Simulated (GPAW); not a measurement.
**Quasiparticle gap of HfTe2 (2H monolayer) in GPAW**

Aim: the G0W0 gap of HfTe2 (2H monolayer) on LDA, step by step.

Main program and level: GPAW 26.7.0; LDA and many-body steps on it, plane waves.

**1. Starting point**

The cell holds 3 atoms: 1 Hf and 2 Te. Its edges and angles: a = 4.156 Å, b = 4.156 Å, c = 15.100 Å, α = 90.0°, β = 90.0°, γ = 120.0°. Vacuum lies along c.

The start is a generated structure, not a measured one. Spin-orbit coupling is left out unless a step names it.

**2. Relaxation**

This step: GPAW 26.7.0; DFT, LDA, plane waves, PAW.

Gaps follow bond lengths, so the structure is brought to rest first.

run.py reads:

```python
import json
import numpy as np
from gpaw.mpi import world
from ase import Atoms
from ase.constraints import FixSymmetry
from ase.filters import FrechetCellFilter
from ase.optimize import BFGS
from gpaw import GPAW, PW, FermiDirac

atoms = Atoms(['Hf', 'Te', 'Te'],
    cell=[[4.1555162000, 0.0000000000, 0.0000000000],
      [-2.0777581000, 3.5987825950, 0.0000000000],
      [0.0000000000, 0.0000000000, 15.1000000000]],
    scaled_positions=[[0.3333333333, 0.6666666667, 0.5000000000],
      [0.6666666667, 0.3333333333, 0.6343494835],
      [0.6666666667, 0.3333333333, 0.3656505165]],
    pbc=(True, True, False))
atoms.set_constraint(FixSymmetry(atoms))
atoms.calc = GPAW(mode=PW(550),
    xc='LDA',
    kpts={'size': (6, 6, 1), 'gamma': True},
    occupations=FermiDirac(0.02),
    convergence={'density': 1e-5},
    txt='relax.txt')
steps = []
opt = BFGS(FrechetCellFilter(atoms, mask=[1, 1, 0, 0, 0, 1]), logfile='bfgs.log')
opt.attach(lambda: steps.append([atoms.get_potential_energy(), atoms.cell[:], atoms.positions.copy(), atoms.get_forces()]))
converged = opt.run(fmax=0.03, steps=50)
res = {'converged': bool(converged), 'steps': steps, 'cell': atoms.cell[:], 'frac': atoms.get_scaled_positions()}

if world.rank == 0:
    with open('result.json', 'w') as f:
        json.dump(res, f, default=lambda x: x.tolist())
```

The run is started by

```
mpirun -n 4 gpaw python run.py
```

Numbers of over 12 decimals in the logs are rounded to 6 here.

The program printed:

```text
Step     Time          Energy          fmax
BFGS:    0       -16.637143        2.402424
BFGS:    1       -16.949124        2.177422
BFGS:    2       -17.903210        0.192893
BFGS:    3       -17.904805        0.160360
BFGS:    4       -17.911167        0.080785
BFGS:    5       -17.911807        0.014952
```

Elapsed: 41 s, on 4 MPI ranks of Arm Neoverse V1, shared host; peak memory 0.97 GiB; 2.7 min of CPU time.

The steps of the relaxation:

```
step  energy less that of the first step (eV)  largest force (eV/Å)
   1                                   0.0000                2.3884
   2                                  -0.3120                2.1479
   3                                  -1.2661                0.1929
   4                                  -1.2676                0.1444
   5                                  -1.2739                0.0110
   6                                  -1.2745                0.0123
```

The atoms that moved most (Å):

```
atom     dx     dy      dz  length
 Te2  0.000  0.000  -0.206   0.206
 Te3  0.000  0.000   0.206   0.206
```

The relaxed structure:

```xyz
3
Lattice="3.8101 0.0000 0.0000 -1.9051 3.2997 0.0000 0.0000 0.0000 15.1000" Properties=species:S:1:pos:R:3
Hf    0.0000    2.1998    7.5500
Te    1.9051    1.0999    9.3732
Te    1.9051    1.0999    5.7268
```

**3. Ground state**

The ground-state density comes first.

run.py reads:

```python
import json
import numpy as np
from gpaw.mpi import world
from ase import Atoms
from gpaw import GPAW, PW, FermiDirac

atoms = Atoms(['Hf', 'Te', 'Te'],
    cell=[[3.8101409377, 0.0000000000, 0.0000000000],
      [-1.9050704688, 3.2996788440, 0.0000000000],
      [0.0000000000, 0.0000000000, 15.1000000000]],
    scaled_positions=[[0.3333333333, 0.6666666667, 0.5000000000],
      [0.6666666667, 0.3333333333, 0.6207392283],
      [0.6666666667, 0.3333333333, 0.3792607717]],
    pbc=(True, True, False))
calc = GPAW(mode=PW(450),
    xc='LDA',
    kpts={'size': (9, 9, 1), 'gamma': True},
    occupations=FermiDirac(0.001),
    nbands=-7,
    convergence={'density': 1e-6, 'bands': -3},
    maxiter=100,
    txt='gs.txt')
atoms.calc = calc
res = {'energy': atoms.get_potential_energy()}
kpts = calc.get_ibz_k_points()
res['kpts'] = kpts
res['eigenvalues'] = [calc.get_eigenvalues(kpt=k) for k in range(len(kpts))]
res['n_electrons'] = calc.get_number_of_electrons()
calc.write('gs.gpw')

if world.rank == 0:
    with open('result.json', 'w') as f:
        json.dump(res, f, default=lambda x: x.tolist())
```

The run is started by

```
mpirun -n 4 gpaw python run.py
```

The program printed:

```text
__  _  _
 | _ |_)|_||  |
 |__||  | ||/\| - 26.7.0

Input parameters:
  mode=PW(ecut=450.000000),
  convergence={'density': 1e-06, 'bands': -3},
  kpts=MonkhorstPack(size=(9, 9, 1), gamma=True),
  maxiter=100,
  nbands=-7,
  occupations=Occupations(name='fermi-dirac', width=0.001, fixmagmom=False),
  xc=XC(name='LDA')
  [... matrices ...]
Diagonalizing LCAO Hamiltonian
Converting LCAO to pw mode

            Te

        Hf

            Te

Atoms  # Å, Bohr magnetons
|   | symbol |         x |        y |        z |    initial magnetic moments |
| 0 |     Hf | -0.000000 | 2.199786 | 7.550000 | ( 0.0000,  0.0000,  0.0000) |
| 1 |     Te |  1.905070 | 1.099893 | 9.373162 | ( 0.0000,  0.0000,  0.0000) |
| 2 |     Te |  1.905070 | 1.099893 | 5.726838 | ( 0.0000,  0.0000,  0.0000) |

Unit cell  # Å
| periodic |         x |        y |         z |   lengths |     angles |
|      yes |  3.810141 | 0.000000 |  0.000000 |  3.810141 |  90.000000 |
|      yes | -1.905070 | 3.299679 |  0.000000 |  3.810141 |  90.000000 |
|       no |  0.000000 | 0.000000 | 15.100000 | 15.100000 | 120.000000 |

Number of symmetries: 12
Symmetry operations  # r_c * U_cc + t_c -> r_c
|    | kind |            matrix            |
|  0 |  σ   |  1, 1, 0,  0,-1, 0,  0, 0, 1 |
|  1 |  C2  |  1, 1, 0,  0,-1, 0,  0, 0,-1 |
|  2 |  E   |  1, 0, 0,  0, 1, 0,  0, 0, 1 |
|  3 |  σ   |  1, 0, 0,  0, 1, 0,  0, 0,-1 |
|  4 |  C3  |  0, 1, 0, -1,-1, 0,  0, 0, 1 |
|  5 |  S3  |  0, 1, 0, -1,-1, 0,  0, 0,-1 |
|  6 |  σ   |  0,-1, 0, -1, 0, 0,  0, 0, 1 |
|  7 |  C2  |  0,-1, 0, -1, 0, 0,  0, 0,-1 |
|  8 |  σ   | -1, 0, 0,  1, 1, 0,  0, 0, 1 |
|  9 |  C2  | -1, 0, 0,  1, 1, 0,  0, 0,-1 |
| 10 |  C3  | -1,-1, 0,  1, 0, 0,  0, 0, 1 |
| 11 |  S3  | -1,-1, 0,  1, 0, 0,  0, 0,-1 |

BZ-sampling:
  Number of BZ points: 81
  Number of IBZ points: 12

  Monkhorst-Pack size: [9, 9, 1]
  Monkhorst-Pack shift: [0, 0, 0]

K-points  # in reciprocal-cell coordinates
|     |                                coordinates |     weight |
|   0 | (  0.00000000,   0.00000000,   0.00000000) | 0.01234568 |
|   1 | (  0.11111111,   0.00000000,   0.00000000) | 0.07407407 |
|   2 | (  0.22222222,  -0.11111111,   0.00000000) | 0.07407407 |
|   3 | (  0.22222222,   0.00000000,   0.00000000) | 0.07407407 |
|   4 | (  0.33333333,  -0.11111111,   0.00000000) | 0.14814815 |
|   5 | (  0.33333333,   0.00000000,   0.00000000) | 0.07407407 |
|   6 | (  0.33333333,   0.33333333,   0.00000000) | 0.02469136 |
|   7 | (  0.44444444,  -0.22222222,   0.00000000) | 0.07407407 |
|   8 | (  0.44444444,  -0.11111111,   0.00000000) | 0.14814815 |
|   9 | (  0.44444444,   0.00000000,   0.00000000) | 0.07407407 |
| ... |                                            |            |
|  11 | (  0.44444444,   0.44444444,   0.00000000) | 0.07407407 |

Plane wave coefficients: 4153
Cutoff: 450.000000 eV

Spin-components: 1 (collinear spins)
Bands:           19
Projectors:      16
Spin-degeneracy: 2
Datatype:        complex128

  Storage: CPU
  Wave functions: 15_120_960 bytes (3_780_240 per core)
  Projectors: 18_304_320 bytes (4_576_080 per core)
  [... matrices ...]
Parallelization:
  kpt:    4
  domain: 1
  band:   1

Density:
  Valence electrons: 24.0
  Components: 1
  Grid points: [20 20 75]
  Charge: 0.0  # |e|

Potential:
  Grid points: [20 20 75]

species:
  Hf:
    name:    Hafnium
    Z:       72.0
    valence: 12
    core:    60
    charge:  0.0  # [|e|]
    compensation charges:
      type: gauss
      rc: 0.41  # [Å]
      lmax: 2
    cutoffs:
      filter: 2.36  # [Å]
      core: 4.02  # [Å]
    projectors
    | kind |    occ | energy [eV] | rcut [Å] |
    |   5s |  2.000 |     -66.988 |    1.397 |
    |   6s |  2.000 |      -5.250 |    1.397 |
    |   5p |  6.000 |     -35.740 |    1.307 |
    |   6p |  0.000 |      -1.470 |    1.307 |
    |   5d |  2.000 |      -2.880 |    1.334 |
    |    d |        |      24.331 |    1.334 |

    Using partial waves for Hf as LCAO basis

  Te:
    name:    Tellurium
    Z:       52.0
    valence: 6
    core:    46
    charge:  0.0  # [|e|]
    compensation charges:
      type: gauss
      rc: 0.36  # [Å]
      lmax: 2
    cutoffs:
      filter: 2.09  # [Å]
      core: 3.17  # [Å]
    projectors
    | kind |    occ | energy [eV] | rcut [Å] |
    |   5s |  2.000 |     -15.337 |    1.180 |
    |   5p |  4.000 |      -6.113 |    1.196 |
    |    s |        |      11.875 |    1.180 |
    |    p |        |      21.098 |    1.196 |
    |    d |        |       0.000 |    1.238 |

    Using partial waves for Te as LCAO basis

Reference energy: -778916.320775  # eV

eigensolver:
  PPCG
  Converge bands: -3
  niter=2

density mixing:
  MSR1-Mixer
  Pratt-step length: 0.05
  Maximum mixing coefficient: 0.75
  Old densities: 10
  SVD Regularization: 0.005
  Good broyden scale: 1.0
  Trust region scale: 1.0
  Backstep threshold: 4.0
  History deletion threshold: 6.0
  Fourier metric: weight=20.0, sigma=0.015

occupation numbers:
  Fermi-Dirac:
    width: 0.0010  # eV

poisson solver:
  ecut: 3600.000000  # eV

xc functional:
  name: None

Initialization done in: 1.161 s

convergence criteria:
- Maximum integral of absolute [dens]ity change: 1e-06 electrons / valence electron
- Maximum [total energy] change in last 3 cyles: 0.0005 eV / valence electron
- Maximum integral of absolute [eigenst]ate change: 4e-08 eV^2 / valence electron
maximum number of iterations: 100

SCF iterations
|iter     |     time |      energy | eigst |  dens |
|iter:   1|  |  -18.202297 | +0.69 |       |
|iter:   2|  |  -18.153240 | -0.71 | -1.14 |
|iter:   3|  |  -17.969383 | -1.10 | -1.18 |
|iter:   4|  |  -17.940193 | -1.16 | -1.56 |
|iter:   5|  |  -17.919186 | -2.16 | -1.77 |
|iter:   6|  |  -17.919159 | -3.57 | -2.45 |
|iter:   7|  |  -17.919168c| -4.57 | -3.12 |
|iter:   8|  |  -17.919168c| -5.21 | -4.05 |
|iter:   9|  |  -17.919169c| -5.80 | -4.48 |
|iter:  10|  |  -17.919169c| -6.44 | -4.99 |
|iter:  11|  |  -17.919169c| -6.99 | -5.70 |
|iter:  12|  |  -17.919169c| -7.47c| -6.02c|

Converged in 12 steps
SCF loop duration: 4.491 s (0.374 s/step)
Energy contributions relative to reference atoms: (reference = -778916.320775)
  [... matrices ...]
Energy contributions:
  Kinetic:          29.363796
  Coulomb:         -28.909767
  Zero:             -0.213272
  External:          0.000000
  Xc:              -18.159926
  Entropy:          -0.000000
  Spinorbit:         0.000000
  ----------------------------
  Free energy:     -17.919169
  Extrapolated:    -17.919169

dipole moment: (2.326641, -1.343432, -0.000498)  # |e|*Ang

Fermi level: -0.163
Eigenvalues  # (at kpt = [0.000, 0.000, 0.000])
| band index |      eig [eV] | occ [0-2] |
|          0 |       -62.199 |     2.000 |
|        ... |               |           |
|          4 |       -12.007 |     2.000 |
|          5 |       -10.903 |     2.000 |
|          6 |        -4.580 |     2.000 |
|          7 |        -1.200 |     2.000 |
|          8 |        -1.200 |     2.000 |
|          9 |        -1.151 |     2.000 |
|         10 |        -0.207 |     2.000 |
|         11 |        -0.207 |     2.000 |
|         12 |         1.073 |     0.000 |
|         13 |         3.271 |     0.000 |
|         14 |         3.271 |     0.000 |
|         15 |         3.453 |     0.000 |
|         16 |         3.453 |     0.000 |
|         17 |         3.876 |     0.000 |
|         18 |         5.041 |     0.000 |

Gap: 0.156 eV
Transition (v -> c):
  (s=0, k=0, n=11, [0.00, 0.00, 0.00]) -> (s=0, k=9, n=12, [0.44, 0.00, 0.00])
Direct/indirect transitions are different
Direct gap: 0.546 eV
Transition at: (s=0, k=9, n=11, [0.44, 0.00, 0.00])
vacuum-level: 5.390  # V
# Writing to gs.gpw (mode='')
  [... matrices ...]
```

Wall time 7.5 s (4 MPI ranks); peak memory 0.75 GiB; 30 s of CPU time.

This step gave:

- total energy: -17.92 eV
- gap: 0.1559 eV
- k of the valence top: 0, 0, 0
- k of the conduction bottom: 0.4444, 0, 0
- least direct gap: 0.5455 eV

The gap is indirect, with the least direct gap 0.39 eV higher.

**4. Bands along the symmetry lines**

Levels along a band path, at the cheap level, show where the edges lie and whether the meshes to come will hold them.

run.py reads:

```python
import json
import numpy as np
from gpaw.mpi import world
from gpaw import GPAW

path = [[0.000000, 0.000000, 0.000000],
    [0.062500, 0.000000, 0.000000],
    [0.125000, 0.000000, 0.000000],
    [0.187500, 0.000000, 0.000000],
    [0.250000, 0.000000, 0.000000],
    [0.312500, 0.000000, 0.000000],
    [0.375000, 0.000000, 0.000000],
    [0.437500, 0.000000, 0.000000],
    [0.500000, 0.000000, 0.000000],
    [0.479167, 0.041667, 0.000000],
    [0.458333, 0.083333, 0.000000],
    [0.437500, 0.125000, 0.000000],
    [0.416667, 0.166667, 0.000000],
    [0.395833, 0.208333, 0.000000],
    [0.375000, 0.250000, 0.000000],
    [0.354167, 0.291667, 0.000000],
    [0.333333, 0.333333, 0.000000],
    [0.291667, 0.291667, 0.000000],
    [0.250000, 0.250000, 0.000000],
    [0.208333, 0.208333, 0.000000],
    [0.166667, 0.166667, 0.000000],
    [0.125000, 0.125000, 0.000000],
    [0.083333, 0.083333, 0.000000],
    [0.041667, 0.041667, 0.000000],
    [0.000000, 0.000000, 0.000000]]
calc = GPAW('gs.gpw').fixed_density(kpts=path,
    symmetry='off',
    nbands=22,
    convergence={'bands': 18},
    txt='bands.txt')
res = {}
kpts = calc.get_ibz_k_points()
res['kpts'] = kpts
res['eigenvalues'] = [calc.get_eigenvalues(kpt=k) for k in range(len(kpts))]
res['n_electrons'] = calc.get_number_of_electrons()

if world.rank == 0:
    with open('result.json', 'w') as f:
        json.dump(res, f, default=lambda x: x.tolist())
```

The run is started by

```
mpirun -n 4 gpaw python run.py
```

The program printed:

```text
Diagonalizing LCAO Hamiltonian
Converting LCAO to pw mode
convergence criteria:
- Maximum integral of absolute [eigenst]ate change: 4e-08 eV^2 / valence electron
maximum number of iterations: 100

SCF iterations
|iter     |     time |      energy | eigst |  dens |
|iter:   1|  |             | +0.68 |       |
|iter:   2|  |             | -0.56 |       |
|iter:   3|  |             | -1.62 |       |
[...]
|iter:   9|  |             | -6.74 |       |
|iter:  10|  |             | -7.35 |       |
|iter:  11|  |             | -7.69c|       |
SCF steps: 11
  __  _  _
 | _ |_)|_||  |
 |__||  | ||/\| - 26.7.0

Input parameters:
  mode=PW(ecut=450.000000),
  convergence={'bands': 18},
  gpts=array([20, 20, 75]),
  kpts=KPoints(kpts=array([[0.      , 0.      , 0.      ],
         [0.0625  , 0.      , 0.      ],
         [0.125   , 0.      , 0.      ],
         [0.1875  , 0.      , 0.      ],
[...]
[0.479167, 0.041667, 0.      ],
         [0.458333, 0.083333, 0.      ],
[...]
[0.416667, 0.166667, 0.      ],
[...]
[0.25    , 0.25    , 0.      ],
[...]
[0.125   , 0.125   , 0.      ],
         [0.083333, 0.083333, 0.      ],
         [0.041667, 0.041667, 0.      ],
         [0.      , 0.      , 0.      ]])),
  maxiter=100,
  nbands=22,
  occupations=Occupations(name='fermi-dirac', width=0.001, fixmagmom=False),
  parallel={},
  symmetry=Symmetry(point_group=False, time_reversal=False),
  xc=XC(name='LDA')
  [... matrices ...]
timing:  # [seconds]
  Total: 0.026  # ━━━━━━━━━━━━━━━━━━━━━━━━━━━━━━━━━━━━━━━━━━━━━━━━━━━━━━━━━━━
```

Wall time 12 s (4 MPI ranks); peak memory 0.84 GiB; 46 s of CPU time.

This step gave:

| Item | Value |
| --- | --- |
| gap | 0.1529 eV |
| k of the valence top | 0, 0, 0 |
| k of the conduction bottom | 0.4375, 0, 0 |
| least direct gap | 0.5455 eV |

The gap is 0.153 eV, −0.003 eV from the run before at this level.

The electronic bands at the labelled points (eV, zero at the top of the highest filled band):

```
  point  band 9  band 10  band 11  band 12  band 13  band 14  band 15  band 16
      Γ   -0.99    -0.94     0.00     0.00     1.28     3.48     3.48     3.66
halfway   -2.06    -0.90    -0.63    -0.62     0.60     2.95     3.16     3.48
      M   -2.66    -1.51    -0.73    -0.38     0.17     3.30     3.45     3.75
halfway   -2.59    -1.89    -1.80    -0.73     0.79     2.94     3.71     4.09
      K   -3.08    -2.42    -2.17    -0.79     1.26     2.28     3.74     4.18
halfway   -2.21    -1.55    -1.05    -0.38     0.68     2.67     3.29     3.38
      Γ   -0.99    -0.94     0.00     0.00     1.28     3.48     3.48     3.66
```

**5. Empty states on the mesh, 9×9×1 mesh, 318 bands**

The sums over transitions need many empty states on a uniform mesh; this step solves for them.

run.py reads:

```python
import json
import numpy as np
from gpaw.mpi import world
from gpaw import GPAW

calc = GPAW('gs.gpw').fixed_density(kpts={'size': (9, 9, 1), 'gamma': True},
    parallel={'domain': 1, 'band': 1},
    txt='nscf.txt')
calc.diagonalize_full_hamiltonian(nbands=318)
calc.write('full.gpw', mode='all')
res = {}
kpts = calc.get_ibz_k_points()
res['kpts'] = kpts
res['eigenvalues'] = [calc.get_eigenvalues(kpt=k) for k in range(len(kpts))]
res['n_electrons'] = calc.get_number_of_electrons()

if world.rank == 0:
    with open('result.json', 'w') as f:
        json.dump(res, f, default=lambda x: x.tolist())
```

The run is started by

```
mpirun -n 4 gpaw python run.py
```

The program printed:

```text
Diagonalizing LCAO Hamiltonian
Converting LCAO to pw mode
convergence criteria:
- Maximum integral of absolute [eigenst]ate change: 4e-08 eV^2 / valence electron
maximum number of iterations: 100

SCF iterations
|iter     |     time |      energy | eigst |  dens |
|iter:   1|  |             | +0.51 |       |
|iter:   2|  |             | -0.72 |       |
|iter:   3|  |             | -1.67 |       |
[...]
|iter:  11|  |             | -6.50 |       |
|iter:  12|  |             | -7.03 |       |
|iter:  13|  |             | -7.44c|       |
SCF steps: 13
  __  _  _
 | _ |_)|_||  |
 |__||  | ||/\| - 26.7.0

Input parameters:
  mode=PW(ecut=450.000000),
  convergence={'density': 1e-06, 'bands': -3},
  gpts=array([20, 20, 75]),
  kpts=MonkhorstPack(size=(9, 9, 1), gamma=True),
  maxiter=100,
  nbands=19,
  occupations=Occupations(name='fermi-dirac', width=0.001, fixmagmom=False),
  parallel={'domain': 1, 'band': 1},
  xc=XC(name='LDA')
Matrix size: 4153x4153
# Writing to full.gpw (mode='all')
  [... matrices ...]

timing:  # [seconds]
  Total: 202.334  # ━━━━━━━━━━━━━━━━━━━━━━━━━━━━━━━━━━━━━━━━━━━━━━━━━━━━━━━━━
```

It took 3.5 min on 4 MPI ranks; peak memory 6.3 GiB; 14 min of CPU time.

Numbers from this step:

```
gap                                                           : 0.1559 eV
k of the valence top                                          : 0, 0, 0
k of the conduction bottom                                    : 0.4444, 0, 0
least direct gap                                              : 0.5455 eV
k points computed                                             : 12
lowest point of the top converged band, above the valence top : 76.9463 eV
```

On this mesh the gap is 0.156 eV.

[end of part 1 of 2]

[Paths, hosts, dates, memory and timing lines, banners, echoed tables and standing remarks are left out of the program output.]

[Logs are printed without paths, hosts, clocks, repeated set-up lines and the standing remarks that a program may print on its own settings, such as how far it seeks lower states.]

[Runs of the session that timed out or met a known fault of the program may be left out.]

[Hosts, paths, dates, database ids (printed as entryN), source tags and the programs' standing remarks are cut or masked in the printed files.]
